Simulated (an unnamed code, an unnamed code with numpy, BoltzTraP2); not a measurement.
# What limits the mobility in LiTlI2 (invented, CuAu-ordered zincblende type)

Estimate the carrier mobilities of LiTlI2 (invented, CuAu-ordered zincblende type) from masses, dielectric constants, phonons and deformation potentials. The cell was relaxed beforehand at this level; its volume lies 14.2 % over that of the starting entry.

Calculated with the unnamed code; DFT LDA, scalar-relativistic, plane waves, PAW.

## (1) Starting point

It takes space group P-4m2 (No. 115, tetragonal). The conventional cell has a = 4.575 Å, b = 4.575 Å, c = 7.585 Å, α = 90.00°, β = 90.00°, γ = 90.00°. Nearest to Li lie 4 I at 2.71 Å. Nearest to Tl lie 4 I at 3.27 Å. Nearest to I lie 2 Li at 2.71 Å and 2 Tl at 3.27 Å. Farther neighbours and most contacts between anions are not listed.

## (2) Tight relaxation

The runs that follow take small differences, which need a base closer to rest than an ordinary relaxation gives.

input.yaml reads:

```yaml
crystal:
  lattice:
    - [4.5752650937, 0.0, 0.0]
    - [0.0, 4.5752650937, 0.0]
    - [0.0, 0.0, 7.5851578305]
  atoms:
    - { symbol: Li, position: [0.0, 0.0, 0.0] }
    - { symbol: Tl, position: [0.5, 0.5, 0.5] }
    - { symbol: I, position: [0.0, 0.5, 0.191471167] }
    - { symbol: I, position: [0.5, 0.0, 0.808528833] }
kpoints:
  mp_grid: { grid: [6, 6, 4] }
hamiltonian:
  xc: lda
scf:
  occupations: { method: fixed }
output:
  forces: true
  stress: true
  eigenvalues: true
relax:
  adjacent_minimum: "off"
  f_tol: 0.001
  max_steps: 60
  cell: { stress_tol: 0.01 }
```

Launch:

```sh
$ dft run input.yaml --threads 2 --pin off --max-ram 5120MiB --backend cpu --events-out ev --progress --plain --runs-dir out
```

Numbers of over 12 decimals in the logs are rounded to 6 here.

The program printed:

```text
Engine: dft, aarch64-unknown-linux-gnu
Pseudopotentials: kind: paw
Pseudopotential: Li, paw, valence charge 3, recommended cutoff 420 eV (normal), Li.paw
Pseudopotential: Tl, paw, valence charge 13, recommended cutoff 420 eV (normal), Tl.paw
Pseudopotential: I, paw, valence charge 17, recommended cutoff 420 eV (normal), I.paw
Functional definition: SPW92
  exchange = slater_x
[...]
F+E_penalty+E_count = -26063.00769080 eV   max|allowed force component| = 4.488e-4 eV/Å   (the final SCF, on the basis selected at the relaxed cell)
  cell:  # Å, volume = 158.7008 Å³
    - [4.574672, 0.0, 0]
    - [0.0, 4.574672, 0.0]
    - [0, 0.0, 7.583316]
  atoms:
    - { symbol: Li, position: [0, 0.0, 0] }
    - { symbol: Tl, position: [0.5, 0.5, 0.500000] }
    - { symbol: I, position: [0, 0.5, 0.191446] }
    - { symbol: I, position: [0.5, 0.0, 0.808554] }
[key lines of the parts left out:]
SCF converged after 5 iterations
Free energy (F): -26063.007691 eV
Fermi energy:    3.259158 eV
P = ⅓ Tr σ = -0.0025 GPa (-0.025 kbar)
```

It took 20 s on 2 threads of Arm Neoverse V2, shared host; peak memory 0.43 GiB; 40 s of CPU time.

Little changed from the start: no atom moved by 0.005 Å and no cell edge by 0.1 %.

Numbers from this step:

```
free energy                         : -26063.0077 eV
pressure                            : -0.002538 GPa
energy per atom                     : -6515.7519 eV
volume per atom                     : 39.68 Å³
VBM k                               : 0, 0, -0.5
CBM k                               : -0.5, -0.5, 0
gap on the ground-state mesh        : 2.263 eV
direct gap on the ground-state mesh : 2.821 eV
```

## (3) Curvature at the band edges

Central differences along 13 directions give the curvature at each extremum. Two step lengths are used, which the caption names.

input.yaml reads:

```yaml
crystal:
  lattice:
    - [4.5746715792, 0.0, 0.0]
    - [0.0, 4.5746715792, 0.0]
    - [0.0, 0.0, 7.5833157565]
  atoms:
    - { symbol: Li, position: [0.0, 0.0, 0.0] }
    - { symbol: Tl, position: [0.5, 0.5, 0.5] }
    - { symbol: I, position: [0.0, 0.5, 0.1914459078] }
    - { symbol: I, position: [0.5, 0.0, 0.8085540922] }
kpoints:
  mp_grid: { grid: [6, 6, 4] }
hamiltonian:
  xc: lda
scf:
  occupations: { method: gaussian, width: 0.01 }
  n_extra_bands: 10
output:
  eigenvalues: true
  eigenstates:
    kpoints:
      - [-0.5, -0.5, 0.0]
      - [-0.494175347, -0.5, 0.0]
      - [-0.5, -0.494175347, 0.0]
      - [-0.5, -0.5, 0.009655378]
      - [-0.495881349, -0.495881349, 0.0]
      - [-0.495881349, -0.504118651, 0.0]
      - [-0.495881349, -0.5, 0.006827383]
      - [-0.495881349, -0.5, -0.006827383]
      [... 257 more points cut here ...]
checkpoint:
  read: start.run
  write: ck
  compress: false
  write_wavefunctions: false
  write_every: 100000
```

The program printed:

```text
[...]
Crystal: 4 atoms, lattice volume = 158.701 Å³
Basis set: ecut = 420 eV, 3113 PW (Γ)
Bands: 35, of which v1, the nominal top of the filled ones, is band 25 counted from 1 (24 counted from 0)
Symmetry: 8 space group operations
[...]
k-points: 30 of 144 (time reversal used)
[...]
--- Band table (eV; the first three rows and the last of 30) ---
  k-point 0: bands = [... 21 lower, 1.7365, 2.1422, 2.4008, 2.4008, 6.5951, 7.4208, 7.4208, 7.6160, ... 6 higher]
  k-point 1: bands = [... 21 lower, 1.5516, 2.3007, 2.3007, 2.8141, 6.4021, 7.3592, 7.6034, 7.6034, ... 6 higher]
  k-point 2: bands = [... 21 lower, 1.6367, 2.1811, 2.1811, 3.2592, 6.0801, 7.3204, 7.8149, 7.8149, ... 6 higher]
  k-point 29: bands = [... 21 lower, 1.1710, 1.1710, 1.1847, 3.1428, 6.3035, 6.3035, 7.6739, 8.1895, ... 6 higher]
[key lines of the parts left out:]
SCF converged after 3 iterations
Free energy (F): -26063.007691 eV
Fermi energy:    4.390501 eV
```

It took 70 s on 2 threads; peak memory 0.87 GiB.

This step gave:

| Item | Value |
| --- | --- |
| gap | 2.263 eV |
| least direct gap at the extrema | 2.821 eV |

Principal masses from central differences at 0.008 and 0.03 1/Å; none where several bands meet, where no mass tensor could be fitted or where the gap at the point is too small for a parabola. Band extrema:

```tsv
band	point	k1	k2	k3	valleys in the zone	degeneracy	E - E_VBM (eV)	direct gap there (eV)	m1 (m_e)	m2 (m_e)	m3 (m_e)	DOS mass of one valley (m_e)	conductivity mass (m_e)	non-parabolicity (1/eV)
conduction	M	-0.5	-0.5	0	1	2	2.263	3.321	-	-	-	-	-	-
conduction	R	0	-0.5	-0.5	2	1	2.428	3.438	0.598	0.638	1.24	0.779	0.741	-
conduction	Z	0	0	-0.5	1	1	2.821	2.821	0.312	0.312	0.356	0.326	0.325	-
valence	Z	0	0	-0.5	1	1	0	2.821	0.305	2.35	2.35	1.19	0.727	-
valence	X	0	-0.5	0	2	1	-0.0039	2.854	0.294	1.58	2.08	0.989	0.664	-
```

The refined gap is 2.263 eV, within a few meV of the value on the ground-state mesh. Spin–orbit coupling is left out, and with these heavy atoms it can move the edges and change the masses.

## (4) Deformation potentials

Levels of different cells share no zero. Differences between bands need none; single edges are taken against the potential at the nuclei and a deep semicore band.

This step: DFT LDA, scalar-relativistic, plane waves, PAW (unnamed code with numpy post-processing).

This step gave:

```yaml
modulus_for_uniform_scaling_voigt: 15.9 GPa
conduction_volume_potential: 2.869 eV, from the deepest semicore band
valence_volume_potential: -0.093 eV, from the deepest semicore band
longitudinal_constants: 16.2, 16.2, 26.3 GPa, along x, y and z of the run's Cartesian frame, ions relaxed
effective_acoustic_potentials: 3.08, 0.58 eV, electrons and holes, as the scattering model takes them: the volume part, with a shear part where a uniaxial potential or b and d were obtained; below cubic symmetry the r.m.s. over the strain directions that were run, each counted once
bulk_modulus: 12.1 GPa
volume_deformation_potential_of_the_gap: 2.962 eV, dE_gap/dlnV
pressure_coefficient_of_the_gap: -294.1 meV/GPa
```

Central differences at +-0.005; hydro per unit volume strain; mean over a degenerate set; potential at the nuclei: smooth potential under a Gaussian of 0.2 Å, mean over atoms; neither reference gives absolute potentials. Deformation, by row:

```tsv
strain	band	point	kx (Å⁻¹)	ky (Å⁻¹)	kz (Å⁻¹)	dE/d(strain), from the electrostatic potential at the nuclei (eV)	the same from the deepest semicore band (eV)	lowest branch less the mean (eV)	highest branch less the mean (eV)
hydro	conduction	M	-0.687	-0.687	0	1.208	2.869	0	0
hydro	conduction	R	0	-0.687	-0.414	0.374	2.036	-	-
hydro	conduction	Z	0	0	-0.414	-0.898	0.764	-	-
hydro	valence	Z	0	0	-0.414	-1.754	-0.093	-	-
xx	conduction	M	-0.687	-0.687	0	1.648	3.489	-2.03	2.03
xx	conduction	R	0	-0.687	-0.414	1.277	3.117	-	-
xx	conduction	R	-0.687	0	-0.414	3.183	5.023	-	-
xx	conduction	Z	0	0	-0.414	-1.256	0.584	-	-
xx	valence	Z	0	0	-0.414	-1.592	0.248	-	-
zz	conduction	M	-0.687	-0.687	0	0.327	1.625	0	0
zz	conduction	R	0	-0.687	-0.414	-3.341	-2.043	-	-
zz	conduction	Z	0	0	-0.414	-0.177	1.122	-	-
zz	valence	Z	0	0	-0.414	-2.077	-0.779	-	-
```

One per cent more volume, by uniform scaling, moves the gap of 2.26 eV by +30 meV.

## (5) Linear response at Γ

Polar scattering is set by the two dielectric constants and the longitudinal optical modes, which linear response at the zone centre gives.

This step: DFT LDA, scalar-relativistic, plane waves, PAW (unnamed code).

input.yaml, the sections that differ from step 3:

```yaml
scf:
  occupations: { method: fixed }
output:
  eigenvalues: true
phonons:
  method: dfpt
  dielectric: true
  rigid_motions: translations
# crystal, kpoints, hamiltonian: as in step 3
# checkpoint: removed
```

The program printed:

```text
[...]
Crystal: 4 atoms, lattice volume = 158.701 Å³
Basis set: ecut = 420 eV, 3113 PW (Γ), exchange–correlation on 64×64×108 points (8 copies of the dense FFT grid, shifted against one another)
Bands: 30, of which v1, the nominal top of the filled ones, is band 25 counted from 1 (24 counted from 0)
[... 1 set-up line as in the run before ...]
k-points: 76 of 144 (irreducible under 1 space group operation, time reversal used)
[...]
optical modes at Γ + LO–TO along q̂ = [1.0000, 0.0000, 0.0000]:
      ω (cm⁻¹)  modes    IR ((D/Å)²/amu)
[...]
optical modes at Γ + LO–TO along q̂ = [0.0000, 1.0000, 0.0000]:
      ω (cm⁻¹)  modes    IR ((D/Å)²/amu)
[...]
optical modes at Γ + LO–TO along q̂ = [0.0000, 0.0000, 1.0000]:
      ω (cm⁻¹)  modes    IR ((D/Å)²/amu)
[...]
86.49      1             0.0000
         99.50      1             1.0057
        274.37      2             7.0084
        314.55      1             4.8613
[key lines of the parts left out:]
SCF converged after 9 iterations
Free energy (F): -26063.007691 eV
Fermi energy:    3.259155 eV
```

It took 3.9 min on 2 threads; peak memory 1.7 GiB.

This step gave:

- point group: -42m

ε∞:

```
3.80 0.00 0.00
0.00 3.80 0.00
0.00 0.00 4.67
```

ε₀ (ions relaxed, fixed cell):

```
5.53 0.00 0.00
0.00 5.53 0.00
0.00 0.00 8.25
```

Born charge (rows field, columns displacement) (e), principal values of the symmetric part by kind of site:

```tsv
atom	atoms with these values	low	middle	high	mean
Li1	1	1.00	1.00	1.14	1.05
Tl2	1	1.12	1.12	2.20	1.48
I3	2	-1.67	-1.20	-0.92	-1.26
```

In full for Tl2:

```
1.12 0.00 0.00
0.00 1.12 0.00
0.00 0.00 2.20
```

Transverse modes. Infrared lines, with heights relative to the strongest:

```tsv
position (cm⁻¹)	label	IR intensity ((D/A)^2/amu), degenerate modes summed, relative
19	E	0.1
72	E	11
80	B2	20
86	A1	0.0
274	E	100
292	B2	64
```

No LO-TO term; unit eigenvectors of the mass-weighted matrix. The modes at Γ (shares of kinetic energy by element, %):

```tsv
mode	frequency (cm⁻¹)	symmetry	Li %	Tl %	I %
1	0.0	-	1	44	55
2	0.0	-	1	44	55
3	0.0	-	1	44	55
4	18.9	E	4	17	79
5	18.9	E	4	17	79
6	71.7	E	0	39	61
7	71.7	E	0	39	61
8	80.5	B2	0	56	44
9	86.5	A1	0	0	100
10	274.4	E	95	0	5
11	274.4	E	95	0	5
12	292.3	B2	98	0	1
```

Displacements in mode 4 (18.9 cm⁻¹), the largest set to 1:
```
Li1  0.62  0.99  0.00
Tl2 -0.25 -0.40  0.00
I3  -0.26  1.00  0.00
I4   0.63 -0.41  0.00
```

Displacements in mode 12 (292.3 cm⁻¹), the largest set to 1:
```
Li1  0.00  0.00  1.00
Tl2  0.00  0.00 -0.01
I3   0.00  0.00 -0.02
I4   0.00  0.00 -0.02
```

The ions raise the dielectric constant from 4.09 to 6.44, as means over the axes. At Γ itself the modes leave out the LO-TO term; with it the longitudinal polar modes lie above their transverse partners.

## (6) Models fed with these numbers

The masses and dielectric data now enter closed formulas: Feynman's polaron for polar coupling, and, with the potentials and the stiffness, relaxation times for acoustic, polar and impurity scattering.

This step: DFT LDA, scalar-relativistic, plane waves, PAW (unnamed code with numpy post-processing).

This step gave:

* Fröhlich estimate of the gap shift: -102.8 meV, zero-point, weak-coupling estimate

Parabolic valleys; elastic rates added, polar scattering with in-scattering (Rode's ladder). Electrons at 300 K, model:

```tsv
n = N_ionised (cm^-3)	mobility (cm²/Vs)	|S| (uV/K)	conductivity (S/cm)	power factor (uW/cm K²)
1.00e15	27.8	1098	0.00446	0.00537
1.00e16	27.5	900	0.0441	0.0358
1.00e17	26.2	707	0.419	0.21
1.00e18	22.5	522	3.6	0.981
1.00e19	18.9	331	30.2	3.32
1.00e20	17.9	148	287	6.26
```

Parabolic valleys; elastic rates added, polar scattering with in-scattering (Rode's ladder). Holes at 300 K, model:

```tsv
n = N_ionised (cm^-3)	mobility (cm²/Vs)	|S| (uV/K)	conductivity (S/cm)	power factor (uW/cm K²)
1.00e15	25.1	1101	0.00402	0.00488
1.00e16	24.9	903	0.0399	0.0326
1.00e17	23.9	709	0.383	0.193
1.00e18	20.8	523	3.34	0.914
1.00e19	17	338	27.3	3.11
1.00e20	15.5	155	248	6
```

Isotropic Froehlich model, one effective LO mode; binding, v, w, mass and radius near 0 K, while the mobility takes v and w at 300 K. Polarons, by row:

```tsv
carrier	Froehlich alpha	alpha hw (meV)	Feynman binding energy (meV)	v	w	model mass v²/w² (band masses)	radius (Å)	Hellwarth mobility at 300 K (cm²/Vs)
electron	1.79	45.6	46.9	3.17	2.7	1.37	26.3	20.9
hole	2.24	57.2	59.3	3.24	2.63	1.51	18.5	15.3
```

300 K, model. Mobility against carriers; values in cm²/Vs:

```tsv
carriers (cm^-3)	electron, mobility	hole, mobility
1.0e15	27.8	25.1
1.0e16	27.5	24.9
1.0e17	26.2	23.9
1.0e18	22.5	20.8
1.0e19	18.9	17
1.0e20	17.9	15.5
```

Models at n = N_ionised = 1e16 cm^-3; no intervalley or optical deformation scattering. The electron mobility by temperature; values in cm²/Vs:

```tsv
temperature (K)	Hellwarth polaron	acoustic	polar optical	impurity	total
100	89.3	1360	329	2920	204
150	42.7	743	101	4680	81.3
200	29.9	483	55.7	6600	47.8
300	20.9	263	31.5	10800	27.5
400	17.2	171	24.2	15500	20.6
500	15.2	122	20.6	20600	17
700	12.7	73.7	16.9	31700	13
```

Models at n = N_ionised = 1e16 cm^-3; no intervalley or optical deformation scattering. Hole mobility against temperature; values in cm²/Vs:

```tsv
temperature (K)	Hellwarth polaron	acoustic	polar optical	impurity	total
100	63.7	19600	264	3400	214
150	30.5	10700	81.5	5500	75.9
200	21.5	6930	44.7	7810	43.2
300	15.3	3770	25.3	12900	24.9
400	12.7	2450	19.4	18600	19.2
500	11.3	1750	16.6	24700	16.4
700	9.6	1060	13.6	38200	13.4
```

Formulas: α = (e²/4πε₀ħ)(1/ε∞ − 1/ε₀)√(m/2ħω) with the density-of-states mass of one valley; Feynman's variational v and w at temperature (Ōsaka), with Hellwarth's mobility on the conductivity mass; acoustic rate ∝ D² kT g(E)/C; Brooks–Herring impurities; elastic rates added at each energy, and the polar term solved with its in-scattering on Rode's ladder of energies E ± ħω; hydrogenic level 13.6 eV · m/ε₀² on the conductivity mass. The relaxation-time rows were computed again from the same inputs, since a first pass had left out the in-scattering and read low.

The models took:

| Quantity | Value |
| --- | --- |
| masses from | DFT LDA, scalar-relativistic, plane waves, PAW  |
| coupling from | DFT LDA, scalar-relativistic, plane waves, PAW  |
| ε∞ | 4.092  |
| ε static | 6.436  |
| LO energy | 25.51 meV, effective (Hellwarth-Biaggio B) |
| longitudinal modulus | 19.6 GPa |
| potential reference | deepest semicore band  |
| electron DOS mass | 0.756 m_e, one valley and band |
| electron conductivity mass | 0.731 m_e |
| electron valleys or bands | 2  |
| electron deformation potential | 3.08 eV (0.5 at least) |
| hole DOS mass | 1.19 m_e, one valley and band |
| hole conductivity mass | 0.727 m_e |
| hole valleys or bands | 1  |
| hole deformation potential | 0.58 eV (0.5 at least) |

## (7) Results

| Item | Value |
| --- | --- |
| electron polaron | α = 1.79, binding 46.9 meV, Hellwarth mobility (polar modes) 20.9 cm²/Vs at 300 K |
| hole polaron | α = 2.24, binding 59.3 meV, Hellwarth mobility (polar modes) 15.3 cm²/Vs at 300 K |
| electron mobility, model, 300 K, 1e17 cm⁻³ | 26.2 cm²/Vs |
| hole mobility, model, 300 K, 1e17 cm⁻³ | 23.9 cm²/Vs |
| Fröhlich estimate of the gap shift | -102.8 meV, zero-point, weak-coupling estimate |

In words: The relaxation-time mobilities include in-scattering, computed again from the inputs after a first pass without it. Both carriers couple with intermediate strength, and form large polarons of raised mass. The continuum model cannot tell whether a carrier traps itself on a few atoms, as holes do in many halides and oxides. Two models stand side by side: the polaron model dresses the carrier and counts polar modes alone, while the relaxation-time model keeps the bare mass and adds acoustic and impurity scattering, so their mobilities need not agree. Hellwarth's formula also reads low where kT is well under the phonon energy, by about 3kT/2ħω. For electrons at 300 K and 1e16 cm⁻³ the polar optical scattering limits the model's mobility. For holes at 300 K and 1e16 cm⁻³ the polar optical scattering limits the model's mobility. The pressure coefficient in the table follows from the strain along each axis, since pressure strains this cell unevenly. The masses differ strongly by direction, which one averaged mobility hides. These are closed-form models on parabolic, isotropic bands, good for trends. They leave out intervalley, optical deformation and piezoelectric scattering, so where polar coupling is weak the mobilities can be several times too high, for holes up to ten times. Semilocal functionals usually give gaps that are too small, and light masses that are too light along with them. Spin–orbit coupling is left out, which can shift and split bands of the heavier elements. The structure was built on a prototype and is not known to exist; its stability against other structures was not tested. Below cubic symmetry pressure strains the axes unequally, so the pressure coefficient is built from the potentials along the axes and differs from −a/B.

[Launcher and loader lines and one remark on files are left out of these logs.]

[Logs are printed without paths, hosts, clocks, repeated set-up lines and the standing remarks that a program may print on its own settings, such as how far it seeks lower states.]

[Hosts, paths, dates, database ids (printed as entryN), source tags and the programs' standing remarks are cut or masked in the printed files.]
